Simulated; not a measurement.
```
Ni2Bi, from a guessed structure to a relaxed one
1.0
     4.01081    0.00000    0.00000
    -2.00541    3.47346    0.00000
     0.00000    0.00000    3.59924
Bi Ni
1 2
Direct
  0.00000 0.00000 0.00000
  0.66667 0.33333 0.41541
  0.33333 0.66667 0.58459
# method: DFT, PBE, plane-wave PAW, files of the set soft_1, scalar-relativistic, ferromagnetic start, cell and ions relaxed at zero pressure; PAW set soft_1
# program: unnamed code
# settings: cutoff 420 eV, 7×7×9 k-mesh, Fermi-Dirac occupations, smearing width 0.05 eV, collinear spin, PAW set soft 1, starting moments 0 1 1 μB
# cost: 1 run, 49 s in all on 4 threads of Arm Neoverse V2, shared host (the runs of this entry)
# notes: The program’s warnings: seeded moment not kept. Spin-orbit coupling is left out, which can matter for elements this heavy.
# space group, relaxed: P-3m1
# conventional cell: a = 4.011, b = 4.011, c = 3.599 Å; α = 90.0°, β = 90.0°, γ = 120.0°
# volume per atom: 16.71 Å³ (guess 16.02)
# total moment: 0.00 μB in the cell of 3 atoms
```

[Logs are printed without paths, hosts, clocks, repeated set-up lines and the standing remarks that a program may print on its own settings, such as how far it seeks lower states.]

[Hosts, paths, dates, database ids (printed as entryN), source tags and the programs' standing remarks are cut or masked in the printed files.]
